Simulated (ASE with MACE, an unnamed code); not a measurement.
**Re in place of W at several sites of Σ17 (530)[001] symmetric tilt boundary in Ta with 14 % W, 8 of 10 solute atoms at the boundaries (72 atoms)**

Aim: make Re in place of W at several sites of Σ17 (530)[001] symmetric tilt boundary in Ta with 14 % W, 8 of 10 solute atoms at the boundaries (72 atoms), relax each, and compare their energies.

Main program and level: unnamed code; Kohn-Sham DFT, PBE, PAW (set soft_2), plane waves.

## Step 1: The starting structure

The cell holds 72 atoms: 10 W and 62 Ta. Its edges and angles: a = 6.603 Å, b = 9.766 Å, c = 21.009 Å, α = 90.0°, β = 90.0°, γ = 99.7°. It derives from Ta and W. Two grains of Ta, mirror images, two boundaries a cell, the joint chosen and relaxed with the MACE-MP-0b2 potential; the cell scaled by Vegard's rule for 10 W among 72 atoms, 8 of them put at random on the 24 sites nearest the other grain and the rest on the 24 sites farthest from it; atoms relaxed with that potential at fixed cell. Lattice constants are starting values near those of PBE. Regions: lower grain, 36 atoms (8 W and 28 Ta); upper grain, 36 atoms (34 Ta and 2 W).

What the set-up can't give: No spin–orbit coupling is included, so levels derived from the heavy atoms are approximate.

## Step 2: Single point at the start

The forces at the start show how far the geometry lies from a minimum of this functional.

The input, input.yaml:

```yaml
crystal:
  lattice:
    - [6.60282, 0.0, 0.0]
    - [-1.6507, 9.62518, 0.0]
    - [0.0, 0.0, 21.00894]
  atoms:
    - { symbol: W, position: [0.15113, 0.77797, 0.00687] }
    - { symbol: Ta, position: [0.37128, 0.55262, 0.01745] }
    - { symbol: Ta, position: [0.09702, 0.3072, 0.05682] }
    - { symbol: Ta, position: [0.28401, 0.06625, 0.07122] }
    - { symbol: Ta, position: [0.44987, 0.83, 0.10784] }
    - { symbol: W, position: [0.14434, 0.59576, 0.12845] }
    - { symbol: Ta, position: [0.34361, 0.36034, 0.16116] }
    - { symbol: Ta, position: [0.0324, 0.11414, 0.18353] }
    - { symbol: Ta, position: [0.22622, 0.88367, 0.21563] }
    - { symbol: Ta, position: [0.41313, 0.64461, 0.23992] }
    - { symbol: Ta, position: [0.10556, 0.40435, 0.27037] }
    - { symbol: Ta, position: [0.29538, 0.16617, 0.29055] }
    - { symbol: Ta, position: [0.4968, 0.93212, 0.32871] }
    - { symbol: Ta, position: [0.18221, 0.68804, 0.34822] }
    - { symbol: Ta, position: [0.36491, 0.45034, 0.3807] }
    - { symbol: Ta, position: [0.04678, 0.21166, 0.39814] }
    - { symbol: W, position: [0.25425, 0.97125, 0.43796] }
    - { symbol: Ta, position: [0.46607, 0.74536, 0.45105] }
    - { symbol: Ta, position: [0.38089, 0.27676, 0.94935] }
    - { symbol: Ta, position: [0.58174, 0.02705, 0.94662] }
    - { symbol: Ta, position: [0.34799, 0.79273, 0.8973] }
    - { symbol: Ta, position: [0.53339, 0.55224, 0.88457] }
    - { symbol: Ta, position: [0.68992, 0.32448, 0.84139] }
    - { symbol: Ta, position: [0.37764, 0.08394, 0.82856] }
    - { symbol: Ta, position: [0.58815, 0.8545, 0.79378] }
    - { symbol: Ta, position: [0.27641, 0.61942, 0.7692] }
    - { symbol: Ta, position: [0.46784, 0.39027, 0.73588] }
    - { symbol: Ta, position: [0.65281, 0.1484, 0.71832] }
    - { symbol: Ta, position: [0.33936, 0.92067, 0.68098] }
    - { symbol: Ta, position: [0.53065, 0.6831, 0.66053] }
    - { symbol: Ta, position: [0.75613, 0.4562, 0.62207] }
    - { symbol: Ta, position: [0.44337, 0.21839, 0.61359] }
    - { symbol: Ta, position: [0.56524, 0.98688, 0.56159] }
    - { symbol: Ta, position: [0.2547, 0.74027, 0.55682] }
    - { symbol: Ta, position: [0.57571, 0.50577, 0.50261] }
    - { symbol: Ta, position: [0.76992, 0.24911, 0.50282] }
    - { symbol: W, position: [0.68299, 0.78559, 0.00551] }
    - { symbol: Ta, position: [0.86234, 0.54578, 0.01661] }
    - { symbol: Ta, position: [0.59542, 0.30623, 0.05758] }
    - { symbol: Ta, position: [0.78857, 0.06828, 0.06772] }
    - { symbol: Ta, position: [0.94944, 0.83186, 0.11005] }
    - { symbol: Ta, position: [0.64854, 0.5925, 0.1322] }
    - { symbol: Ta, position: [0.84722, 0.35926, 0.16112] }
    - { symbol: Ta, position: [0.53763, 0.11365, 0.18394] }
    - { symbol: W, position: [0.72178, 0.87919, 0.21907] }
    - { symbol: Ta, position: [0.91511, 0.64469, 0.24201] }
    - { symbol: Ta, position: [0.60473, 0.40621, 0.26791] }
    - { symbol: Ta, position: [0.79784, 0.16932, 0.29135] }
    - { symbol: Ta, position: [0.99624, 0.93056, 0.32593] }
    - { symbol: Ta, position: [0.68244, 0.68802, 0.34908] }
    - { symbol: Ta, position: [0.85717, 0.45108, 0.37956] }
    - { symbol: W, position: [0.55076, 0.20972, 0.39448] }
    - { symbol: W, position: [0.77626, 0.97432, 0.44241] }
    - { symbol: W, position: [0.94944, 0.73723, 0.45067] }
    - { symbol: Ta, position: [0.88129, 0.27614, 0.94939] }
    - { symbol: Ta, position: [0.07422, 0.02316, 0.946] }
    - { symbol: W, position: [0.83828, 0.78792, 0.89365] }
    - { symbol: Ta, position: [0.03245, 0.55712, 0.88383] }
    - { symbol: Ta, position: [0.18854, 0.32501, 0.84106] }
    - { symbol: Ta, position: [0.88071, 0.08623, 0.82747] }
    - { symbol: Ta, position: [0.08799, 0.85576, 0.79201] }
    - { symbol: Ta, position: [0.77649, 0.61894, 0.76697] }
    - { symbol: Ta, position: [0.96728, 0.39021, 0.7354] }
    - { symbol: Ta, position: [0.15479, 0.14871, 0.7175] }
    - { symbol: Ta, position: [0.83795, 0.92285, 0.6824] }
    - { symbol: Ta, position: [0.02922, 0.68667, 0.6611] }
    - { symbol: Ta, position: [0.2489, 0.45499, 0.62301] }
    - { symbol: Ta, position: [0.9381, 0.21518, 0.61357] }
    - { symbol: Ta, position: [0.0672, 0.99015, 0.5573] }
    - { symbol: W, position: [0.76886, 0.75895, 0.5593] }
    - { symbol: Ta, position: [0.0845, 0.49051, 0.49419] }
    - { symbol: Ta, position: [0.28719, 0.24481, 0.50024] }
kpoints:
  mp_grid: { grid: [2, 2, 1] }
hamiltonian:
  xc: pbe
scf:
  occupations: { method: fermi_dirac, width: 0.1 }
output:
  forces: true
```

On the command line:

```sh
dft run input.yaml --threads 6 --pin off --max-ram 102400MiB --backend cuda --events-out ev --progress --plain --runs-dir out
```

Numbers of over 12 decimals in the logs are rounded to 6 here.

The log of the run:

```text
Engine: dft, x86_64-unknown-linux-gnu
Pseudopotentials: kind: paw
Pseudopotential: W, paw, valence charge 14, recommended cutoff 420 eV (normal), W.paw
Pseudopotential: Ta, paw, valence charge 13, recommended cutoff 420 eV (normal), Ta.paw
[... 5 lines on functional and potentials left out ...]
device memory: the entry about to start is reckoned to put 17.8 GiB on a device that reports 70.0 GiB free
GPU FFT provider: cuFFT
GPU libraries: cuBLAS 13.8.2, cuFFT 12.4.0, cuSOLVER 12.3.4
Crystal: 72 atoms, lattice volume = 1335.188 Å³
Basis set: ecut = 420 eV, 26013 PW (Γ), exchange–correlation on 90×144×288 points (8 copies of the dense FFT grid, shifted against one another)
Bands: 568, of which v1, the nominal top of the filled ones, is band 473 counted from 1 (472 counted from 0)
Symmetry: 1 space group operations
Space group: P1 (ITA 1), of the structure as read, at distance tolerance 1.1e-4 Å
k-points: 4
[... 5 lines on functional and potentials left out ...]
Initial density: superposition of atomic densities (neutral atoms: chi_scale 0, normalization atom), corrected by the library's trained network
Initial wavefunctions: pseudopotential atomic-orbital guess
GPU buffer pool allocated for 466560 grid points (all kernels)
GPU transforms: local potential and band sums: pruned to the plane-wave sphere, on 45×72×144
Functional: x = pbe(κ = 0.804, μ = 0.219515), c = pbe(β = 0.066725)
SCF iter   1: F=—  HF=-719638.415083 eV  |F-HF|=—  |Δ(HF+E_count)|=         —  Δρ=6.34e-3  dr2=4.61e0  ethr=1.77e-3  ⟨swp⟩=7.2  Hψ=9535  notcnv=0  defer=5
preconditioner: auto → Kerker (q_TF=auto, 2.576 Å⁻¹)  [metal: Δε(μ)=0.009 eV  Ē_g=4.033 eV  σ=0.100 eV  W_gap=0.02  n_scr=376 (ndim 8)  ℏωp=19.5 eV  f_vac=0.000  D(μ)=72.81/eV (n_scr^D=710)]
SCF iter   2: F=—  HF=-719638.278123 eV  |F-HF|=—  |Δ(HF+E_count)|=   1.37e-1  Δρ=3.44e-3  dr2=1.41e0  ethr=4.87e-4  ⟨swp⟩=1.0  Hψ=2616  notcnv=0  defer=7
SCF iter   3: F=—  HF=-719638.215682 eV  |F-HF|=—  |Δ(HF+E_count)|=   6.24e-2  Δρ=5.75e-4  dr2=5.38e-3  ethr=1.49e-4  ⟨swp⟩=1.0  Hψ=2257  notcnv=0  defer=7
SCF iter   4: F=—  HF=-719638.210399 eV  |F-HF|=—  |Δ(HF+E_count)|=   5.28e-3  Δρ=1.78e-4  dr2=1.07e-3  ethr=5.69e-7  ⟨swp⟩=2.0  Hψ=3081  notcnv=0  defer=7
SCF iter   5: F=—  HF=-719638.210272 eV  |F-HF|=—  |Δ(HF+E_count)|=   1.28e-4  Δρ=3.27e-5  dr2=2.57e-5  ethr=1.13e-7  ⟨swp⟩=2.0  Hψ=2824  notcnv=0  defer=7
SCF iter   6: F=—  HF=-719638.217982 eV  |F-HF|=—  |Δ(HF+E_count)|=   7.71e-3  Δρ=8.66e-6  dr2=2.20e-6  ethr=2.72e-9  ⟨swp⟩=2.0  Hψ=3087  notcnv=0  defer=7
SCF iter   7: F=-719638.217982 eV  HF=-719638.217982 eV  |F-HF|=4.48e-8  |Δ(HF+E_count)|=   2.65e-7  Δρ=1.83e-6  dr2=8.15e-8  ethr=1.06e-11  ⟨swp⟩=3.0  Hψ=8634  notcnv=0
SCF 1 converged in 7 iterations: F = -719638.217982 eV  dr2 = 8.15e-8
  greatest PAW one-centre occupation: 1.000 electrons in one spin orbital (limit 2), on the W atom at site 5 (counted from 0), in its partial waves of l = 0
SCF converged after 7 iterations
Free energy (F): -719638.217982 eV
Harris-Foulkes:  -719638.217982 eV  (|F-HF|=4.48e-8)
Internal energy: -719635.782325 eV  (E = F + TS)
E sigma→0 (E₀):  -719637.000153 eV
Entropy (-TS):   -2.435657 eV (-33.829 meV/atom)
Fermi energy:    18.230975 eV
--- Per-component energies (eV) ---
  E_band       = -8233.654480
  E_kinetic    = 27114.011977
  E_local      = -43388.007419  (includes V_loc(G=0)·N_el)
  E_nonlocal   = 927.248856
  E_hartree    = 15178.162943
  E_xc         = -16181.528066
  E_vxc        = -14996.318446  (∫ρ·V_xc dr)
  E_paw        = -606211.067198  (= ΣΔE_a)
  E_vpaw       = -8246.926083  (= ΣTr[D̂ρ^β])
  E_aug_tail   = 0.008691  (compensation charges beyond the density's cutoff)
  E_ewald      = -97074.612109
  E_smearing   = -2.435657  (= −TS)
  E_closure    = 0.000000  (closes the sum)
  Σ components = -719638.217982   (vs F -719638.217982, Δ=0.00e0)
--- Forces (eV/Å), atoms counted from 1 ---
  atom   1  W      0.35800313     0.43003219    -0.52046728
  atom   2  Ta    -0.62646287    -0.05831146    -0.07740161
  atom   3  Ta     0.06839814    -0.00263768    -0.54241499
  atom   4  Ta    -0.04636604    -0.16312527    -0.02333040
  atom   5  Ta     0.54467601    -0.27650561    -0.11087017
  atom   6  W      0.18306219    -0.07833478     0.64230580
  atom   7  Ta    -0.00656931    -0.17112383    -0.13366016
  atom   8  Ta     0.04515622    -0.00531044     0.06021593
  atom   9  Ta     0.06022981    -0.16779163     0.21676689
  atom  10  Ta     0.00908717     0.08456283    -0.01793421
  atom  11  Ta    -0.15401400     0.26392652    -0.26044413
  atom  12  Ta     0.23943865     0.04904007     0.66877821
  atom  13  Ta    -0.08977226    -0.29318482    -0.30109367
  atom  14  Ta    -0.24662708     0.18643600     0.28108708
[...]
atom  71  Ta    -0.24161279     0.44173889     0.18180516
  atom  72  Ta    -0.19996194     0.04350163     0.05780561
  max |Σ_I F_I| component: 1.28e-4 eV/Å
```

It took 3.9 s on 1 × NVIDIA H100 80GB HBM3 with 6 threads of AMD EPYC 7R13 (Zen 3), shared host; peak memory 1.4 GiB.

That memory is the host's; the program planned 17.8 GiB on the GPU.

The r.m.s. force at the start is 0.28 eV/Å.

## Step 3: Relaxation

With the cell held, the atoms are moved downhill towards a nearby minimum.

The input, input.yaml:

```yaml
crystal:
  lattice:
    - [6.60282, 0.0, 0.0]
    - [-1.6507, 9.62518, 0.0]
    - [0.0, 0.0, 21.00894]
  atoms:
    [... the 72 atom lines of step 2 ...]
kpoints:
  mp_grid: { grid: [2, 2, 1] }
hamiltonian:
  xc: pbe
scf:
  occupations: { method: fermi_dirac, width: 0.1 }
output:
  forces: true
relax:
  f_tol: 0.05
  max_steps: 150
```

The log of the run:

```text
[...]
GPU FFT provider: cuFFT
GPU libraries: cuBLAS 13.8.2, cuFFT 12.4.0, cuSOLVER 12.3.4
Crystal: 72 atoms, lattice volume = 1335.188 Å³
Basis set: ecut = 420 eV, 26013 PW (Γ), exchange–correlation on 90×144×288 points (8 copies of the dense FFT grid, shifted against one another)
Bands: 568, of which v1, the nominal top of the filled ones, is band 473 counted from 1 (472 counted from 0)
Symmetry: 1 space group operations
[...]
k-points: 4
[...]
GPU buffer pool allocated for 466560 grid points (all kernels)
[...]
SCF iter   1: F=—  HF=-719638.415063 eV  |F-HF|=—  |Δ(HF+E_count)|=         —  Δρ=6.34e-3  dr2=4.61e0  ethr=1.77e-3  ⟨swp⟩=7.2  Hψ=9535  notcnv=0  defer=5
[...]
SCF iter   5: F=—  HF=-719638.217986 eV  |F-HF|=—  |Δ(HF+E_count)|=   1.48e-4  Δρ=3.27e-5  dr2=2.56e-5  ethr=1.13e-7  ⟨swp⟩=2.0  Hψ=2824  notcnv=0  defer=7
SCF iter   6: F=-719638.217981 eV  HF=-719638.217982 eV  |F-HF|=1.40e-6  |Δ(HF+E_count)|=   3.50e-6  Δρ=8.62e-6  dr2=2.21e-6  ethr=2.71e-9  ⟨swp⟩=3.0  Hψ=4971  notcnv=0
SCF 1 converged in 6 iterations: F = -719638.217981 eV  dr2 = 2.21e-6
[...]
relax step   1: F+E_penalty+E_count = -719638.21798064 eV  Δ(F+E_penalty+E_count) = +0.000e0 eV  max|allowed force component| = 9.331e-1 eV/Å  Δτ_max = 0.0000 Å  (6 SCF iters, dr2 threshold 6.25e-5 eV, accepted)
[... from here on, the SCF cycles and remarks between the steps are left out ...]
relax step   2: F+E_penalty+E_count = -719638.91268366 eV  Δ(F+E_penalty+E_count) = -6.947e-1 eV  max|allowed force component| = 7.604e-1 eV/Å  Δτ_max = 0.1949 Å  (6 SCF iters, dr2 threshold 5.44e-5 eV, accepted)
relax step   3: F+E_penalty+E_count = -719639.45060020 eV  Δ(F+E_penalty+E_count) = -5.379e-1 eV  max|allowed force component| = 2.187e-1 eV/Å  Δτ_max = 0.2000 Å  (6 SCF iters, dr2 threshold 3.61e-5 eV, accepted)
relax step   4: F+E_penalty+E_count = -719639.59059084 eV  Δ(F+E_penalty+E_count) = -1.400e-1 eV  max|allowed force component| = 1.808e-1 eV/Å  Δτ_max = 0.2000 Å  (6 SCF iters, dr2 threshold 3.96e-6 eV, accepted)
relax step   5: F+E_penalty+E_count = -719639.66160221 eV  Δ(F+E_penalty+E_count) = -7.101e-2 eV  max|allowed force component| = 2.341e-1 eV/Å  Δτ_max = 0.1908 Å  (6 SCF iters, dr2 threshold 2.71e-6 eV, accepted)
relax step   6: F+E_penalty+E_count = -719639.77456685 eV  Δ(F+E_penalty+E_count) = -1.130e-1 eV  max|allowed force component| = 1.440e-1 eV/Å  Δτ_max = 0.1456 Å  (6 SCF iters, dr2 threshold 3.74e-5 eV, accepted)
relax step   7: F+E_penalty+E_count = -719639.76189399 eV  Δ(F+E_penalty+E_count) = +1.267e-2 eV  max|allowed force component| = 3.544e-1 eV/Å  Δτ_max = 0.1917 Å  (6 SCF iters, dr2 threshold 7.84e-6 eV, rejected (line search))
relax step   8: F+E_penalty+E_count = -719639.82430455 eV  Δ(F+E_penalty+E_count) = -4.974e-2 eV  max|allowed force component| = 2.173e-1 eV/Å  Δτ_max = 0.0958 Å  (7 SCF iters, accepted)
relax step   9: F+E_penalty+E_count = -719639.86130286 eV  Δ(F+E_penalty+E_count) = -3.700e-2 eV  max|allowed force component| = 2.196e-1 eV/Å  Δτ_max = 0.0951 Å  (6 SCF iters, dr2 threshold 1.79e-5 eV, accepted)
relax step  10: F+E_penalty+E_count = -719639.84858584 eV  Δ(F+E_penalty+E_count) = +1.272e-2 eV  max|allowed force component| = 3.647e-1 eV/Å  Δτ_max = 0.1456 Å  (6 SCF iters, dr2 threshold 4.82e-5 eV, rejected (line search))
relax step  11: F+E_penalty+E_count = -719639.90975662 eV  Δ(F+E_penalty+E_count) = -4.845e-2 eV  max|allowed force component| = 8.655e-2 eV/Å  Δτ_max = 0.0728 Å  (7 SCF iters, accepted)
relax step  12: F+E_penalty+E_count = -719639.93966968 eV  Δ(F+E_penalty+E_count) = -2.991e-2 eV  max|allowed force component| = 8.839e-2 eV/Å  Δτ_max = 0.0728 Å  (7 SCF iters, accepted)
relax step  13: F+E_penalty+E_count = -719639.96602196 eV  Δ(F+E_penalty+E_count) = -2.635e-2 eV  max|allowed force component| = 1.745e-1 eV/Å  Δτ_max = 0.1096 Å  (7 SCF iters, accepted)
relax step  14: F+E_penalty+E_count = -719639.99341280 eV  Δ(F+E_penalty+E_count) = -2.739e-2 eV  max|allowed force component| = 2.050e-1 eV/Å  Δτ_max = 0.0603 Å  (6 SCF iters, dr2 threshold 3.05e-5 eV, accepted)
relax step  15: F+E_penalty+E_count = -719640.02104701 eV  Δ(F+E_penalty+E_count) = -2.763e-2 eV  max|allowed force component| = 1.152e-1 eV/Å  Δτ_max = 0.0887 Å  (6 SCF iters, dr2 threshold 4.20e-5 eV, accepted)
relax step  16: F+E_penalty+E_count = -719640.03990226 eV  Δ(F+E_penalty+E_count) = -1.886e-2 eV  max|allowed force component| = 1.587e-1 eV/Å  Δτ_max = 0.1214 Å  (6 SCF iters, dr2 threshold 4.20e-6 eV, accepted)
relax step  17: F+E_penalty+E_count = -719640.05401767 eV  Δ(F+E_penalty+E_count) = -1.412e-2 eV  max|allowed force component| = 1.563e-1 eV/Å  Δτ_max = 0.0728 Å  (6 SCF iters, dr2 threshold 7.95e-6 eV, accepted)
relax step  18: F+E_penalty+E_count = -719640.07447936 eV  Δ(F+E_penalty+E_count) = -2.046e-2 eV  max|allowed force component| = 4.429e-1 eV/Å  Δτ_max = 0.2000 Å  (6 SCF iters, dr2 threshold 2.37e-5 eV, accepted)
relax step  19: F+E_penalty+E_count = -719640.10325363 eV  Δ(F+E_penalty+E_count) = -2.877e-2 eV  max|allowed force component| = 1.581e-1 eV/Å  Δτ_max = 0.0645 Å  (6 SCF iters, dr2 threshold 1.00e-4 eV, accepted)
relax step  20: F+E_penalty+E_count = -719640.13299311 eV  Δ(F+E_penalty+E_count) = -2.974e-2 eV  max|allowed force component| = 8.767e-2 eV/Å  Δτ_max = 0.1242 Å  (6 SCF iters, dr2 threshold 3.19e-6 eV, accepted)
relax step  21: F+E_penalty+E_count = -719640.14257411 eV  Δ(F+E_penalty+E_count) = -9.581e-3 eV  max|allowed force component| = 5.005e-2 eV/Å  Δτ_max = 0.0454 Å  (7 SCF iters, accepted)
relax step  22: F+E_penalty+E_count = -719640.14531279 eV  Δ(F+E_penalty+E_count) = -2.739e-3 eV  max|allowed force component| = 1.684e-2 eV/Å  Δτ_max = 0.0231 Å  (6 SCF iters, accepted)
SCF converged after 6 iterations
Free energy (F): -719640.145313 eV
[...]
Internal energy: -719637.805675 eV  (E = F + TS)
E sigma→0 (E₀):  -719638.975494 eV
Entropy (-TS):   -2.339638 eV (-32.495 meV/atom)
Fermi energy:    18.203636 eV
[...]
Σ components = -719640.145313   (vs F -719640.145313, Δ=0.00e0)
--- Forces (eV/Å), atoms counted from 1 ---
  atom   1  W     -0.00147489     0.00805204    -0.00986721
  atom   2  Ta    -0.00231836     0.00516437    -0.00368011
  atom   3  Ta    -0.00748229     0.01018078    -0.00555202
  atom   4  Ta     0.00064183    -0.00077321     0.00400393
[...]
atom  72  Ta     0.00610635    -0.00479624    -0.00124100
  max |Σ_I F_I| component: 8.76e-5 eV/Å
--- Relaxed structure (22 steps of the walk, 20 accepted, 0 SCFs on fresh bases) ---
  F+E_penalty+E_count = -719640.14531279 eV   max|allowed force component| = 1.684e-2 eV/Å
  atoms:
    - { symbol: W, position: [0.090396, 0.830718, 0.010716] }
    - { symbol: Ta, position: [0.282932, 0.599421, -0.00726943] }
    - { symbol: Ta, position: [0.176186, 0.306664, 0.065224] }
    - { symbol: Ta, position: [0.366548, 0.058079, 0.049572] }
[...]
- { symbol: Ta, position: [0.298279, 0.194165, 0.512034] }
```

The job ended after 48 s (1 × NVIDIA H100 80GB HBM3 with 6 threads; peak memory 1.4 GiB; 2 min of CPU time).

That memory is the host's; the program planned 17.8 GiB on the GPU.

The relaxation converged after 22 steps, 1.93 eV below its start, with a largest force component of 0.017 eV/Å.

(Part 1 of 3 ends here.)

[Logs are printed without paths, hosts, clocks, repeated set-up lines and the standing remarks that a program may print on its own settings, such as how far it seeks lower states.]

[Hosts, paths, dates, database ids (printed as entryN), source tags and the programs' standing remarks are cut or masked in the printed files.]
